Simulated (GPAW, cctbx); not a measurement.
# How far are the atoms of KBr from free atoms?

Aim: compute the bonding part of the density of KBr, find which reflections carry it, and see how it biases an ordinary refinement.

The structure was built from the rock-salt structure type, with a starting volume within about 10 % of a database entry's, and then relaxed; it need not be the stable form. All numbers below are calculated.

## Step 1: Relax the structure

The density hangs on the geometry, so cell and atoms are relaxed first, with the symmetry held. The cutoff is set higher than for the density because stress converges slowly with plane waves.

Settings: GPAW 26.7.0, PBE, 570 eV, 4×4×4 k-points, Fermi–Dirac width 0.05 eV, BFGS to 0.03 eV/Å.

```text
cell
1.0
     0.000000000    3.294253135    3.294253135
     3.294253135    0.000000000    3.294253135
     3.294253135    3.294253135    0.000000000
K Br
1 1
Direct
0.000000000 0.000000000 0.000000000
0.500000000 0.500000000 0.500000000
```

```console
$ OMP_NUM_THREADS=1 mpirun -n 4 gpaw python run.py > gpaw.log
```

```text
BFGS:    0       -6.376436        0.174153
BFGS:    1       -6.377725        0.160529
BFGS:    2       -6.385566        0.010239
cell  4.7334 4.7334 4.7334  60.00 60.00 60.00
volume 74.992 A^3, largest force 0.000 eV/A, largest stress 0.04 GPa
```

After 2 steps the volume has changed by +4.9 % and the energy by -0.009 eV; the largest stress left is 0.04 GPa. It took 14 s on 4 cores of Arm Neoverse N1 (shared host), peak memory 0.76 GiB.

Relaxed structure: Fm-3m (no. 225), a = 6.6941 Å, b = 6.6941 Å, c = 6.6941 Å, α = 90.00°, β = 90.00°, γ = 90.00°.

```csv
atom,mult.,x,y,z
Br1,4,1/2,0,0
K1,4,0,0,0
```

## Step 2: Density and charge transfer

X-rays see the whole electron density, so the PAW density is rebuilt with its core regions. Subtracting spherical free atoms from the same code cancels the cores and leaves the deformation density Δρ, the part due to bonding.

Settings: PBE, 450 eV, 5×5×5 k-points, Fermi–Dirac width 0.05 eV; primitive cell of 2 atoms.

```console
$ OMP_NUM_THREADS=1 mpirun -n 4 gpaw python run.py > gpaw.log
```

```text
|iter:   1|       0s |   -6.507613 | -0.39 |       |
|iter:   2|       0s |   -6.482219 | -2.26 | -1.31 |
|iter:   3|       1s |   -6.365828 | -1.51 | -1.34 |
...
|iter:   7|       2s |   -6.368546c| -6.08 | -3.47 |
|iter:   8|       2s |   -6.368548c| -6.89 | -3.86 |
|iter:   9|       2s |   -6.368548c| -7.56c| -4.89c|
```

```text
grid (48, 48, 48)  electrons 54.000  moved by bonding 0.397 e
deformation density beyond 0.5 A of the nuclei: max 0.044, min -0.012 e/A^3
atom        x       y       z   Voronoi charge  moment
Br1    0.5000  0.5000  0.5000     -0.262       0.00
K 2    0.0000  0.0000  0.0000      0.262       0.00
mean inner potential of superposed free atoms 10.011 V
total magnetic moment 0.000 muB
```

Deformation density in a plane through the shortest contact of the Br atom at the origin, in 0.01 e/Å³ (clipped at ±99); x from -1.6 to 4.9 Å, y from 2.4 down to -2.4 Å:

```text
  0  -1  -1  -1  -1  -1  -1  -1   0   2   3   3   3   3   1   0
 -1  -1  -1   0   0  -1  -1  -1   0   0   1   2   2   1   0  -1
 -1   0   0   1   1   0   0  -1  -1  -1   0   0   0   0  -1  -1
 -1   0   2   3   3   2   1   0  -1  -1  -1   0  -1  -1  -1  -1
  0   2   3   3   2   3   2   1  -1  -1  -1   0   0  -1  -1   0
  1   3   2  -1   .   1   3   1   0  -1   3   .   2   0  -1   0
  1   3   2   .   .   0   3   2   0  -1   4   .   .   2   0   0
  1   3   2  -1   .   1   3   1   0  -1   3   .   2   0  -1   0
  0   2   3   3   3   3   2   1  -1  -1  -1   0   0  -1  -1   0
 -1   0   2   3   3   2   1   0  -1  -1  -1   0  -1  -1  -1  -1
 -1   0   0   1   1   0   0  -1  -1  -1   0   0   0   0  -1  -1
 -1  -1  -1   0   0  -1  -1  -1   0   0   1   2   2   1   0  -1
  0  -1  -1  -1  -1  -1  -1  -1   0   2   3   3   3   3   1   0
```

Atoms in or within 0.15 Å of the plane: Br (0.0, 0.0), K (3.4, 0.0) Å. Dots mark points within about 0.45 Å of a nucleus; large values next to them are atomic features.

Br gains most (-0.26 e) and K loses most (+0.26 e), as electronegativity suggests. Such charges fall far short of formal ones, since overlapping free atoms already put density on their neighbours. Along the shortest contact from the Br atom at the map's origin, Br–K at 3.35 Å, Δρ is +0.01 e/Å³ at the midpoint and highest, +0.04, 2.75 Å from Br (points within 0.5 Å of a nucleus left out): little piles up between the atoms, as in an ionic contact (the run has a band gap). Point values carry grid noise of about 0.01 e/Å³. The run needed 9 iterations, 7.7 s.

## Step 3: Structure factors

The Fourier components of Δρ, added to those of the free atoms, give the static X-ray structure factors; the Mott–Bethe relation turns them into the Fourier components V of the potential that fast electrons feel.

```text
static structure factors of the conventional cell: F in electrons, V (Mott-Bethe) in volts
   h  k  l      d  |F| table  |F| free   |F| DFT   change   |V| free  |V| DFT  change %
   1  1  1  3.8648    60.922    60.890    61.677    0.787     0.710    0.530    -25.3
   0  2  0  3.3470   181.543   181.600   182.397    0.797     5.889    5.752     -2.3
   0  2  2  2.3667   162.536   162.636   162.618   -0.018     4.567    4.569      0.0
   1  3  1  2.0183    53.663    53.653    53.361   -0.292     0.644    0.662      2.8
   2  2  2  1.9324   149.417   149.470   149.241   -0.230     3.796    3.809      0.3
   0  4  0  1.6735   139.656   139.653   139.548   -0.106     3.267    3.272      0.1
   1  3  3  1.5357    50.537    50.385    50.253   -0.132     0.491    0.495      1.0
   0  4  2  1.4968   132.000   131.969   131.833   -0.136     2.877    2.882      0.2
   2  4  2  1.3664   125.762   125.717   125.587   -0.130     2.576    2.579      0.1
   3  3  3  1.2883    47.822    47.625    47.620   -0.005     0.415    0.415      0.0
   1  5  1  1.2883    47.822    47.625    47.643    0.018     0.415    0.415     -0.1
   0  4  4  1.1834   116.026   115.957   115.872   -0.085     2.141    2.142      0.1
   1  5  3  1.1315    45.053    44.864    44.932    0.069     0.374    0.373     -0.4
   2  4  4  1.1157   112.081   111.991   111.911   -0.079     1.978    1.980      0.1
```

The largest X-ray change is +0.80 e on 020, 0.4 % of |F|. For electrons V goes as (Z − F)/g², so a change of F counts against Z − F, which is small at low angle and wherever the atoms' terms cancel: |V| of 111 moves by -25.3 % (0.71 to 0.53 V) against +1.3 % in |F|. The last three rows change by 0.09 e or less, against 0.80 e at the top: the effect is concentrated at low angle. The tabulated Hartree–Fock atoms differ from the free DFT atoms by up to 0.20 e, so the choice of reference atom matters too.

## Step 4: Which functional?

The same geometry is run with other functionals, to see whether the bonding signal is larger than the spread between approximations. Free atoms are LDA for LDA and PBE otherwise, meta-GGAs and hybrids keep PBE cores; hybrids take a coarser mesh, so PBE is repeated on it.

| run | ΔF 020 (e) | ΔF 111 (e) | ΔF 131 (e) | q(Br) (e) | moved (e) | time |
| --- | --- | --- | --- | --- | --- | --- |
| PBE | +0.797 | +0.787 | -0.292 | -0.262 | 0.397 | 7.7 s |
| LDA | +0.686 | +0.718 | -0.266 | -0.240 | 0.362 | 6.8 s |
| RPBE | +0.893 | +0.838 | -0.333 | -0.283 | 0.446 | 7.4 s |
| r2SCAN | +0.818 | +0.851 | -0.295 | -0.280 | 0.423 | 31 s |
| HSE06 3×3×3 | +0.828 | +0.832 | -0.329 | -0.280 | 0.426 | 2.8 min |
| PBE 3×3×3 | +0.802 | +0.791 | -0.293 | -0.263 | 0.399 | 7.4 s |
| PBE 300 eV | +0.782 | +0.800 | -0.272 | -0.262 | 0.366 | 6.9 s |
| PBE 650 eV | +0.798 | +0.786 | -0.293 | -0.262 | 0.400 | 9.7 s |
| PBE 2×2×2 | +0.865 | +0.842 | -0.297 | -0.276 | 0.419 | 6.8 s |
| PBE 1×1×1 (unsound) | +1.653 | +1.587 | -0.359 | -0.468 | 0.706 | 6.2 s |

At the base's settings ΔF(020) spans +0.686 to +0.893 e, a spread of 26 % of the PBE value; over the three listed reflections the spread is at most 26 %, so the sign holds and the size hangs on the functional. Like for like on the coarse mesh, ΔF(020) goes from +0.802 e (PBE) to +0.828 e (HSE06), at 23 times the time; the mesh alone moves PBE by +0.005 e. The run marked unsound (k-mesh far too coarse) misses ΔF(020) by 0.856 e. The hybrid runs use crystal symmetry and a single coarse mesh, with no separate check of either. Times are from shared hosts.

## Step 5: Refining ordinary atoms against data with bonding

Routine crystallography fits spherical atoms. To see the bias, intensities are simulated from tabulated atoms plus the DFT change ΔF, so that bonding alone can misfit (2564 reflections of the full sphere, merged to the counts below, to 0.5 Å, 1 % proportional noise plus counting noise, assumed isotropic U as listed, Δρ smeared by the mean U) and refined with cctbx over different ranges.

| range | data | R1 | GooF | U Br1 (true 0.0053) | U K1 (true 0.0066) | largest shift (Å) | Δρ max, min (e/Å³) |
| --- | --- | --- | --- | --- | --- | --- | --- |
| all data | 93 | 0.0020 | 1.17 | 0.0053 | 0.0066 | 0.0000 | 0.06, -0.08 |
| low resolution, d > 0.84 | 25 | 0.0021 | 1.52 | 0.0052 | 0.0066 | 0.0000 | 0.05, -0.03 |
| high order, d < 0.75 | 59 | 0.0018 | 0.93 | 0.0053 | 0.0066 | 0.0000 | 0.04, -0.04 |
| occupancies free, d > 0.7 | 40 | 0.0019 | 1.37 | 0.0053 | 0.0067 | 0.0000 | 0.07, -0.04 |

With all data GooF is 1.17, diluted by the many high-angle data; the misfit shows at low resolution; the top residual peak, near noise level, lies 1.04 Å from Br and 2.30 Å from K. No U is off by more than 3 s.u. at low resolution. Symmetry fixes every coordinate, so the shifts are zero by construction. With Br1 held at 1 and the scale free, the other occupancies refine to K1 1.000(0.002), within three s.u. of full.

## Step 6: Answer

Bonding moves 0.40 e in the primitive cell of KBr and changes the structure factors of the conventional cell in the table above by at most 0.80 e (020, 0.4 %), and among reflections above 2 % of the strongest by up to 1.3 % (111). The shortest bond, Br–K, has Δρ = +0.01 e/Å³ at its midpoint, which with the charge transfer marks a mainly ionic contact. At the base's settings ΔF(020) spans +0.686 to +0.893 e, a spread of 26 % of the PBE value; over the three listed reflections the spread is at most 26 %, so the sign holds and the size hangs on the functional. With all data GooF is 1.17, diluted by the many high-angle data. Limits: static density, frozen cores, no spin–orbit coupling.

[Outputs are excerpts: Python notices, other lines and further rows are left out; steps that failed or that the build refused (PBEsol, TPSS) are not shown.]

[Logs are printed without paths, hosts, clocks, repeated set-up lines and the standing remarks that a program may print on its own settings, such as how far it seeks lower states.]
